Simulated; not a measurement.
# 1T-NiCl2 monolayer in a perpendicular field, part 2 of 2

Wanted: the out-of-plane response of the 1T-NiCl2 monolayer. A positive field points along +c.

Plane-wave DFT, PBE-D3(BJ), built-in PAW.

So far. Step 2 (Relaxation): The lattice constant a goes from 3.500 to 3.452 Å.

## 3. Atoms held, field 0

A sawtooth potential applies the field, turning back in the middle of the vacuum. With the dipole correction the typed value is the field outside the slab. The induced dipole is small, so the SCF threshold is tight.

The cell differs from the one that the last finished run ended in (c 34.629 → 20.633 Å).

File input.yaml:

```yaml
crystal:
  lattice:
    - [3.4522873014, 0.0, 0.0]
    - [-1.7261436507, 2.9897685042, 0.0]
    - [0.0, 0.0, 20.6332999108]
  atoms:
    - { symbol: Cl, position: [0.6666666667, 0.3333333333, 0.4361881056], spin: 0.21 }
    - { symbol: Ni, position: [0.0, 0.0, 0.5], spin: 1.47 }
    - { symbol: Cl, position: [0.3333333333, 0.6666666667, 0.5638118944], spin: 0.21 }
magnetization:
  spin_polarized: true
kpoints:
  mp_grid: { grid: [18, 18, 1] }
  band_path:
    path: [[0, 0, 0], [0.5, 0, 0], [0.33333333, 0.33333333, 0], [0, 0, 0]]
    npoints: 16
hamiltonian:
  xc: pbe
  dispersion: d3bj
scf:
  occupations: { method: fermi_dirac, width: 0.02585 }
  convergence: { dr2_threshold: 1.0e-10 }
efield:
  axis: 3
  dipole_correction: true
  ramp_position: 0.97
  ramp_width: 0.06
  amplitude: 0
output:
  dos: { projected: true, e_range: [-6, 5] }
  write_potential: true
  write_density: true
  volumetric_format: npy
  elf: true
```

Run with:

```console
$ dft run input.yaml --threads 2 --pin off --max-ram 3072MiB --backend cpu --events-out ev --progress --plain --runs-dir out
```

Numbers of over 12 decimals in the logs are rounded to 6 here.

What it wrote:

```text
[...]
Crystal: 3 atoms, lattice volume = 212.967 Å³
Basis set: ecut = 420 eV, 4101 PW (Γ)
Bands: 21, of which v1, the nominal top of the filled ones, is band 16 counted from 1 (15 counted from 0)
Symmetry: 6 space group operations
k-points: 37 of 324 (time reversal used)
[...]
Starting moments: Σ|m| = 1.89 μB on 3 of 3 sites
[...]
SCF iter   1: F=—  HF=-7999.103624 eV  |F-HF|=—  |Δ(HF+E_count)|=         —  Δρ=2.26e-2 (↑1.73e-2 ↓2.26e-2)  dr2=6.64e-1  dr2_m=3.75e-1  M=2.000 μB ∫|m|=2.020 μB  β_m=1.00  ethr=2.06e-3  p=0.000 e·Å  D=2.32e-14 V/Å  ΔV_dip=-0.00 eV  dr2_dipole=2.39e-11  V_vac-E_F(+/−)=5.59/5.59 eV  ⟨swp⟩=1.0  Hψ=12153  notcnv=0
[...]
efield: sawtooth ramp at fractional position 0.9700 (set: `efield.ramp_position`, or a place that a band, a saddle search or an elastic batch's reference lends), width 0.0600; the density the first Hamiltonian is built on has a dipole p = 0.000 e·Å; the dipole correction subtracts the counter field D = 2.32e-14 V/Å, which shifts the + side's vacuum level by -0.00 eV against the − side's; the planar-averaged density in the ramp window peaks in size at 6.0e-6 e/Å³
[...]
SCF iter   2: F=—  HF=-8000.068463 eV  |F-HF|=—  |Δ(HF+E_count)|=   9.65e-1  Δρ=1.03e-2 (↑7.86e-3 ↓1.03e-2)  dr2=1.58e-1  dr2_m=1.11e-2  M=2.000 μB ∫|m|=2.059 μB  β_m=1.00  ethr=2.06e-3  p=0.000 e·Å  D=1.91e-6 V/Å  ΔV_dip=-0.00 eV  dr2_dipole=4.94e-11  V_vac-E_F(+/−)=5.12/5.12 eV  ⟨swp⟩=3.6  Hψ=3693  notcnv=0  defer=6  κ⁻¹=1.0e0(r=1)
density mixer auto → broyden: gapped, with few screened modes (density of states about μ 0.67 of a free-electron gas's, 12 screened modes)
SCF iter   3: F=—  HF=-8000.536745 eV  |F-HF|=—  |Δ(HF+E_count)|=         —  Δρ=1.05e-2 (↑6.16e-3 ↓1.05e-2)  dr2=1.89e-1  dr2_m=2.83e-2  M=2.000 μB ∫|m|=2.065 μB  β_m=1.00  ethr=4.93e-4  p=-0.000 e·Å  D=-8.00e-7 V/Å  ΔV_dip=0.00 eV  dr2_dipole=7.51e-12  V_vac-E_F(+/−)=4.72/4.72 eV  ⟨swp⟩=2.4  Hψ=2773  notcnv=0  defer=43  κ⁻¹=1.0e0(r=1)
[...]
SCF iter  18: F=-8001.171873 eV  HF=-8001.171873 eV  |F-HF|=3.64e-12  |Δ(HF+E_count)|=  7.82e-11  Δρ=1.50e-8 (↑1.04e-8 ↓1.50e-8)  dr2=6.09e-13  dr2_m=5.37e-14  M=2.000 μB ∫|m|=2.067 μB  ethr=1.00e-12  p=-0.000 e·Å  D=-8.21e-9 V/Å  ΔV_dip=0.00 eV  dr2_dipole=8.17e-16  V_vac-E_F(+/−)=5.98/5.98 eV  ⟨swp⟩=4.7  Hψ=4694  notcnv=0
SCF 1 converged in 18 iterations: F = -8001.171873 eV  dr2 = 6.09e-13
[...]
this state was not tested for a lower state beside it, because the mixer in use, unlike msr1, does not test its closes by its own steps (another_mixer; see scf.mixing.algorithm and scf.lower_state_search)
NSCF: frozen V_eff on 49 k-points
efield: sawtooth ramp at fractional position 0.9700 (kept from the solve that this one continues, or follows in the run), width 0.0600; the density the first Hamiltonian is built on has a dipole p = -0.000 e·Å; the dipole correction subtracts the counter field D = -8.21e-9 V/Å, which shifts the + side's vacuum level by +0.00 eV against the − side's; the planar-averaged density in the ramp window peaks in size at 1.5e-5 e/Å³
SCF converged after 18 iterations
Magnetization: 2.0000 μB (17.0000 up, 15.0000 down)
Absolute magnetization: 2.0662 μB (∫|ρ↑−ρ↓|, with the PAW one-centre terms)
[...]
Per-site moments (μB) at R_I (Å): [(0.210632, 0.985377), (1.474336, 0.985377), (0.210632, 0.985377)]
Free energy (F): -8001.171873 eV
[...]
Internal energy: -8001.171873 eV  (E = F + TS)
E sigma→0 (E₀):  -8001.171873 eV
Fermi energy:    -2.614383 eV
Dipole field:    D = 0.000000 V/Å  (p = 0.000000 e·Å, saw-weighted, corrected)
Work function:   Φ+ = 5.9834 eV   Φ− = 5.9834 eV
Levels:          The Fermi level and band energies are counted from a zero that moves with the ramp; work functions are not
[...]
--- Band table (eV; the first three rows and the last of 74) ---
  k-point 0 ↑: bands = [... 12 lower, -4.8008, -4.8008, -4.5353, -3.1810, -3.1810, 1.6932, 2.8606, 3.2238, ... 1 higher]
  k-point 1 ↑: bands = [... 12 lower, -4.8481, -4.7053, -4.4478, -3.2734, -3.2040, 1.8097, 2.9418, 3.3364, ... 1 higher]
  k-point 2 ↑: bands = [... 12 lower, -4.8797, -4.5706, -4.3524, -3.5062, -3.2634, 2.1222, 3.1154, 3.4843, ... 1 higher]
  k-point 36 ↓: bands = [... 12 lower, -3.9306, -3.6441, -3.6441, -1.8390, -1.8390, 3.4547, 5.5586, 5.5586, ... 1 higher]
```

Run time: 40 s. Hardware: 2 threads of Arm Neoverse V1, shared host; peak memory 0.67 GiB.

This step gave:

```yaml
gap_on_the_k_mesh: 1.173 eV
dipole_along_the_normal: 3.42e-8 e·Å
gap_along_the_path: 1.173 eV
ionisation_energy_upper_face: 6.550 eV
electron_affinity_upper_face: 5.377 eV
gap_the_smaller_of_path_and_mesh: 1.173 eV
```

Running mean over a fixed 2.7 Å (it still follows the layers) of the planar mean; the ramp of the sawtooth is left out. Table of electron's electrostatic potential energy less the Fermi level by z:

| z (Å) | electron's electrostatic potential energy less the Fermi level (eV) |
| --- | --- |
| 2.87 | 5.98 |
| 3.30 | 5.98 |
| 3.73 | 5.98 |
| 4.01 | 5.98 |
| 4.44 | 5.98 |
| 4.87 | 5.98 |
| 5.30 | 5.98 |
| 5.73 | 5.98 |
| 6.02 | 5.96 |
| 6.45 | 5.90 |
| 6.88 | 5.62 |
| 7.31 | 4.54 |
| 7.74 | 2.65 |
| 8.17 | 0.765 |
| 8.45 | -0.398 |
| 8.88 | -2.57 |
| 9.31 | -4.82 |
| 9.74 | -6.19 |
| 10.17 | -6.66 |
| 10.46 | -6.66 |
| 10.89 | -6.19 |
| 11.32 | -4.82 |
| 11.75 | -2.57 |
| 12.18 | -0.398 |
| 12.47 | 0.765 |
| 12.90 | 2.65 |
| 13.33 | 4.54 |
| 13.76 | 5.62 |
| 14.19 | 5.90 |
| 14.62 | 5.96 |
| 14.90 | 5.98 |
| 15.33 | 5.98 |
| 15.76 | 5.98 |
| 16.19 | 5.98 |
| 16.62 | 5.98 |
| 16.91 | 5.98 |
| 17.34 | 5.98 |
| 17.77 | 5.98 |

The density of states has structure finer than the step of the table below, so its rows give means over 0.25 eV, whole bins alone (the curve runs from -6 to 2.6 eV). Peaks (eV: height): total -5.230: 11.4, -4.290: 9.62, -3.570: 10.2, -2.250: 12.0, -1.840: 10.3, -1.120: 15.7, 0.920: 11.4; up -5.230: 10.3, -4.650: 7.34, -4.590: 6.89, -4.290: 9.02, -2.170: 7.79, -1.840: 10.3, -1.700: 7.35; down -3.570: 8.89, -2.250: 5.57, -1.370: 8.37, -1.290: 7.02, -1.120: 12.4, 0.700: 6.93, 0.920: 11.4.

Table of density of states by energy, zero at the Fermi level of the run, which the smearing sets inside the gap; means over each step; values in states/eV a cell:

| energy (eV) | total | up | down |
| --- | --- | --- | --- |
| -5.75 | 1.84 | 1.07 | 0.770 |
| -5.50 | 2.15 | 1.03 | 1.12 |
| -5.25 | 4.35 | 3.29 | 1.06 |
| -5.00 | 3.54 | 0.868 | 2.67 |
| -4.75 | 3.04 | 2.02 | 1.02 |
| -4.50 | 2.52 | 1.89 | 0.632 |
| -4.25 | 4.05 | 3.42 | 0.629 |
| -4.00 | 2.03 | 0.849 | 1.18 |
| -3.75 | 3.62 | 1.08 | 2.53 |
| -3.50 | 6.07 | 2.15 | 3.92 |
| -3.25 | 3.65 | 1.39 | 2.26 |
| -3.00 | 2.68 | 0.888 | 1.80 |
| -2.75 | 1.99 | 0.721 | 1.27 |
| -2.50 | 2.40 | 1.26 | 1.14 |
| -2.25 | 5.58 | 4.11 | 1.46 |
| -2.00 | 3.76 | 3.63 | 0.135 |
| -1.75 | 4.63 | 4.63 | 0 |
| -1.50 | 1.28 | 0 | 1.28 |
| -1.25 | 6.02 | 1.96 | 4.06 |
| -1.00 | 9.98 | 3.71 | 6.27 |
| -0.75 | 2.14 | 2.14 | 0 |
| -0.50 | 0.103 | 0.103 | 0 |
| -0.25 | 0 | 0 | 0 |
| 0.00 | 0 | 0 | 0 |
| 0.25 | 0 | 0 | 0 |
| 0.50 | 0.116 | 0 | 0.116 |
| 0.75 | 4.08 | 0 | 4.08 |
| 1.00 | 3.71 | 0 | 3.71 |
| 1.25 | 0 | 0 | 0 |

Projected DOS per atom over height of the atomic layer and energy from the Fermi level. Layers: Cl Ni Cl from below.

Values in states/eV, 22 rows by 3 columns, each cell a mean:
```
0.0 0.0 0.0
0.0 0.0 0.0
0.0 0.0 0.0
0.0 0.0 0.0
0.7 3.2 0.7
0.1 0.4 0.1
0.0 0.0 0.0
0.0 0.0 0.0
0.5 0.9 0.5
1.2 6.2 1.2
0.1 1.9 0.1
0.5 3.6 0.5
0.7 2.9 0.7
0.9 0.4 0.9
1.2 0.6 1.2
2.1 1.1 2.1
1.2 0.6 1.2
1.1 1.1 1.1
0.9 1.5 0.9
1.5 0.7 1.5
1.4 0.6 1.4
0.7 0.4 0.7
```
Columns: height of the atomic layer (Å) from 9 to 11.6; rows upwards: energy from the Fermi level (eV) from -5.96 to 2.59.

Projected DOS per atom, spin up over height of the atomic layer and energy from the Fermi level. Layers: Cl Ni Cl from below.

Ten even steps from '_' (0.00 states/eV) to '@' (3.57 states/eV), each cell a mean:
```
______
______
______
______
______
______
______
______
......
::==::
______
..@@..
__##__
..__..
______
::__::
..__..
::::::
..--..
......
::..::
..__..
```
Columns: height of the atomic layer (Å) from 9 to 11.6; rows upwards: energy from the Fermi level (eV) from -5.96 to 2.59.

Projected DOS per atom, spin down over height of the atomic layer and energy from the Fermi level. Layers: Cl Ni Cl from below.

Ten even steps from '0' (0.00 states/eV) to '9' (4.75 states/eV), each cell a mean:
```
000
000
000
000
161
000
000
000
000
090
040
000
101
101
101
212
101
000
000
202
000
000
```
Columns: height of the atomic layer (Å) from 9 to 11.6; rows upwards: energy from the Fermi level (eV) from -5.96 to 2.59.

Deep bands are left out, so band numbers here count from the lowest band kept and differ from the log's. The electronic bands at the labelled points (eV, zero at the Fermi level of the run, which the smearing sets inside the gap; # counts the bands kept):

| point | up #8 | up #9 | up #10 | up #11 | down #8 | down #9 | down #10 | down #11 |
| --- | --- | --- | --- | --- | --- | --- | --- | --- |
| Γ | -2.19 | -1.92 | -0.57 | -0.57 | -1.43 | -1.12 | 1.03 | 1.03 |
| halfway | -1.86 | -1.73 | -1.25 | -0.78 | -1.09 | -0.91 | 0.62 | 0.94 |
| M | -2.16 | -1.95 | -0.85 | -0.72 | -1.16 | -1.08 | 0.97 | 0.99 |
| halfway | -2.06 | -1.88 | -1.04 | -0.93 | -1.11 | -1.06 | 0.77 | 0.94 |
| K | -1.87 | -1.87 | -1.14 | -1.14 | -1.03 | -1.03 | 0.78 | 0.78 |
| halfway | -1.81 | -1.77 | -1.10 | -1.10 | -1.03 | -0.96 | 0.71 | 0.77 |
| Γ | -2.19 | -1.92 | -0.57 | -0.57 | -1.43 | -1.12 | 1.03 | 1.03 |

Spin density in the ca plane at fractional y = 0.000, with atoms of Ni within 0.2 Å of it.

Ten even steps from '0' (0.0 e/Å³) to '9' (4.2 e/Å³), each cell a mean:
```
00000000000000000000000451000000000000000000
00000000000000000000000000000000000000000000
00000000000000000000000000000000000000000000
00000000000000000000000000000000000000000000
00000000000000000000000000000000000000000000
00000000000000000000000000000000000000000000
00000000000000000000000000000000000000000000
00000000000000000000000110000000000000000000
00000000000000000000000691000000000000000000
```
Columns run along c (16.0 Å, from fractional 0.08 to 0.86 of the cell), rows up along a (3.5 Å). Atoms in or near the plane, at fractional coordinates: Ni at (0.50, 0.00).

ELF in the ca plane at fractional y = 0.000, with atoms of Ni within 0.2 Å of it. It is the smooth field of the valence electrons, not physical close to the nuclei.

Ten even steps from '0' (0.00) to '9' (0.78), each cell a mean:
```
00000000000000000000123564210000000000000000
00000000000000000012211332122110000000000000
00000000000000001357752112477641000000000000
00000000000000013589985214899874100000000000
00000000000000013689996214899974100000000000
00000000000000002478974113688753100000000000
00000000000000000134431221244320000000000000
00000000000000000001112443111000000000000000
00000000000000000000124785310000000000000000
```
Columns run along c (16.0 Å, from fractional 0.08 to 0.86 of the cell), rows up along a (3.5 Å). Atoms in or near the plane, at fractional coordinates: Ni at (0.50, 0.00).

Electrostatic potential energy in the ca plane at fractional y = 0.000, with atoms of Ni within 0.2 Å of it. With pseudopotentials it is smooth inside the atoms' cores, unlike the true potential.

Ten even steps from '0' (-34 eV) to '9' (3 eV), each cell a mean:
```
99999999999999999999961000589999999999999999
99999999999999999999985113789999999999999999
99999999999999999999888778889999999999999999
99999999999999999998888888888999999999999999
99999999999999999998788998878899999999999999
99999999999999999998888888888999999999999999
99999999999999999999987546889999999999999999
99999999999999999999972000689999999999999999
99999999999999999999860000489999999999999999
```
Columns run along c (16.0 Å, from fractional 0.08 to 0.86 of the cell; values clipped at the 3rd and 97th percentile), rows up along a (3.5 Å). Atoms in or near the plane, at fractional coordinates: Ni at (0.50, 0.00).

The gap is 1.17 eV, with the valence edge 6.55 eV and the conduction edge 5.38 eV under the upper vacuum level.

## 4. Single point, field 0.1 V/Å

Edit input.yaml of step 3 so:

```diff
@@ -27,5 +27,4 @@
   ramp_width: 0.06
-  amplitude: 0
+  amplitude: 0.1
 output:
-  dos: { projected: true, e_range: [-6, 5] }
   write_potential: true
@@ -33,2 +32 @@
   volumetric_format: npy
-  elf: true
```

What it wrote:

```text
[...]
Crystal: 3 atoms, lattice volume = 212.967 Å³
Basis set: ecut = 420 eV, 4101 PW (Γ)
Bands: 21, of which v1, the nominal top of the filled ones, is band 16 counted from 1 (15 counted from 0)
Symmetry: 6 space group operations
k-points: 37 of 324 (time reversal used)
[...]
Starting moments: Σ|m| = 1.89 μB on 3 of 3 sites
[...]
k-point 1 ↑: bands = [... 12 lower, -4.8484, -4.7057, -4.4480, -3.2736, -3.2043, 1.7984, 2.8453, 3.2071, ... 1 higher]
  k-point 2 ↑: bands = [... 12 lower, -4.8799, -4.5709, -4.3526, -3.5064, -3.2636, 2.1069, 3.0090, 3.4607, ... 1 higher]
  k-point 36 ↓: bands = [... 12 lower, -3.9309, -3.6450, -3.6437, -1.8400, -1.8387, 3.4542, 5.5426, 5.5704, ... 1 higher]
[key lines of the parts left out:]
SCF converged after 18 iterations
Magnetization: 2.0000 μB (17.0000 up, 15.0000 down)
Free energy (F): -8001.173039 eV
Fermi energy:    -2.614635 eV
Dipole field:    D = 0.019821 V/Å  (p = 0.023328 e·Å, saw-weighted, corrected)
```

Wall time 40 s (2 threads); peak memory 0.66 GiB; 78 s of CPU time.

The dipole is 0.0233 e·Å, and the gap 1.172 eV.

## 5. Single point, field -0.1 V/Å

Edit input.yaml of step 4 so:

```diff
@@ -27,3 +27,3 @@
   ramp_width: 0.06
-  amplitude: 0.1
+  amplitude: -0.1
 output:
```

What it wrote:

```text
[...]
Crystal: 3 atoms, lattice volume = 212.967 Å³
Basis set: ecut = 420 eV, 4101 PW (Γ)
Bands: 21, of which v1, the nominal top of the filled ones, is band 16 counted from 1 (15 counted from 0)
Symmetry: 6 space group operations
k-points: 37 of 324 (time reversal used)
[...]
Starting moments: Σ|m| = 1.89 μB on 3 of 3 sites
[...]
k-point 1 ↑: bands = [... 12 lower, -4.8484, -4.7057, -4.4480, -3.2736, -3.2042, 1.7984, 2.8453, 3.2071, ... 1 higher]
  k-point 2 ↑: bands = [... 12 lower, -4.8799, -4.5709, -4.3526, -3.5064, -3.2636, 2.1069, 3.0090, 3.4607, ... 1 higher]
  k-point 36 ↓: bands = [... 12 lower, -3.9309, -3.6450, -3.6437, -1.8400, -1.8387, 3.4542, 5.5426, 5.5704, ... 1 higher]
[key lines of the parts left out:]
SCF converged after 18 iterations
Magnetization: 2.0000 μB (17.0000 up, 15.0000 down)
Free energy (F): -8001.173039 eV
Fermi energy:    -2.614635 eV
Dipole field:    D = -0.019821 V/Å  (p = -0.023328 e·Å, saw-weighted, corrected)
```

It took 42 s on 2 threads; peak memory 0.66 GiB; 81 s of CPU time.

The dipole is -0.0233 e·Å, and the gap 1.172 eV.

## 6. Response, atoms held

This step: plane-wave DFT, PBE-D3(BJ), built-in PAW; response to a field along the normal, atoms held.

The dipoles give the slope, and the difference of two potentials shows where the field is screened.

Numbers from this step:

| Quantity | Value |
| --- | --- |
| equivalent conductor thickness p/(ε₀AE) | 4.090 Å |
| distance between the outer atoms | 2.633 Å |

Dipole of the cell against applied field:

| applied field (V/Å) | dipole of the cell (e·Å) |
| --- | --- |
| -0.1000 | -0.0233 |
| 0.0000 | 3.4e-8 |
| 0.1000 | 0.0233 |

The total moment stays at 2 μB for applied field from -0.1 to 0.1 V/Å.

Local field over the applied field, running mean. From the potentials at -0.1 and 0.1 V/Å; running mean over 2.5 Å. Local field over applied field against z:

| z (Å) | local field over applied field |
| --- | --- |
| 4.01 | 1.000 |
| 4.44 | 1.000 |
| 4.87 | 0.999 |
| 5.30 | 0.997 |
| 5.73 | 0.991 |
| 6.16 | 0.976 |
| 6.59 | 0.940 |
| 7.02 | 0.865 |
| 7.45 | 0.748 |
| 7.88 | 0.605 |
| 8.31 | 0.453 |
| 8.74 | 0.319 |
| 9.17 | 0.218 |
| 9.60 | 0.156 |
| 10.03 | 0.123 |
| 10.60 | 0.123 |
| 11.03 | 0.156 |
| 11.46 | 0.218 |
| 11.89 | 0.319 |
| 12.32 | 0.453 |
| 12.75 | 0.605 |
| 13.18 | 0.748 |
| 13.61 | 0.865 |
| 14.04 | 0.940 |
| 14.47 | 0.976 |
| 14.90 | 0.991 |
| 15.33 | 0.997 |
| 15.76 | 0.999 |
| 16.19 | 1.000 |
| 16.62 | 1.000 |

Electrons, planar mean, per unit field. Table of induced electron density by z:

| z (Å) | induced electron density (e/Å³ per V/Å) |
| --- | --- |
| 4.01 | 3.5e-7 |
| 4.30 | 7.8e-7 |
| 4.73 | 2.6e-6 |
| 5.02 | 5.5e-6 |
| 5.44 | 1.7e-5 |
| 5.73 | 3.4e-5 |
| 6.02 | 7.0e-5 |
| 6.45 | 2.0e-4 |
| 6.73 | 3.8e-4 |
| 7.02 | 7.0e-4 |
| 7.45 | 0.00165 |
| 7.74 | 0.00262 |
| 8.17 | 0.00361 |
| 8.45 | 0.00280 |
| 8.74 | 0.00188 |
| 9.17 | 9.1e-4 |
| 9.46 | -1.1e-4 |
| 9.74 | -0.00116 |
| 10.17 | -2.5e-4 |
| 10.46 | 2.5e-4 |
| 10.89 | 0.00116 |
| 11.18 | 1.1e-4 |
| 11.46 | -9.1e-4 |
| 11.89 | -0.00188 |
| 12.18 | -0.00280 |
| 12.47 | -0.00361 |
| 12.90 | -0.00262 |
| 13.18 | -0.00165 |
| 13.61 | -7.0e-4 |
| 13.90 | -3.8e-4 |
| 14.19 | -2.0e-4 |
| 14.62 | -7.0e-5 |
| 14.90 | -3.4e-5 |
| 15.19 | -1.7e-5 |
| 15.62 | -5.5e-6 |
| 15.90 | -2.6e-6 |
| 16.33 | -7.8e-7 |
| 16.62 | -3.5e-7 |

By hand: between -0.1 and 0.1 V/Å the dipole changes by 0.04666 e·Å, a slope of 0.2333 e·Å²/V. A perfect conductor of thickness t has p = ε₀AEt, so t = 180.95 × 0.2333 / 10.322 = 4.09 Å (e/ε₀ = 180.95 V·Å, A in Å²).

The induced dipole is that of a conductor 4.09 Å thick.

## 7. Outcome

```yaml
gap_without_field: 1.17 eV
ionisation_energy_upper_face: 6.55 eV
electron_affinity_upper_face: 5.38 eV
equivalent_conductor_thickness_atoms_held: 4.09 Å
```

In words: The induced dipole equals that of a perfect conductor 4.09 Å thick, while the outer atoms lie 2.63 Å apart; an out-of-plane ε follows only once a thickness t is chosen, by 1 − 1/ε = 4.09 Å / t. The gap stays within 0.01 eV of 1.17 eV over the fields run, up to 0.1 V/Å in size. Semilocal functionals give gaps that are too small, and excitons are not included. The magnetic order is the one reached from the typed start; other orders were not compared.

[Logs are printed without paths, hosts, clocks, repeated set-up lines and the standing remarks that a program may print on its own settings, such as how far it seeks lower states.]

[Hosts, paths, dates, database ids (printed as entryN), source tags and the programs' standing remarks are cut or masked in the printed files.]

[Maps of the electrostatic potential energy from the program leave out the sawtooth potential of an applied field or a dipole correction, so their vacuum need not be flat; planar profiles and work functions include it.]
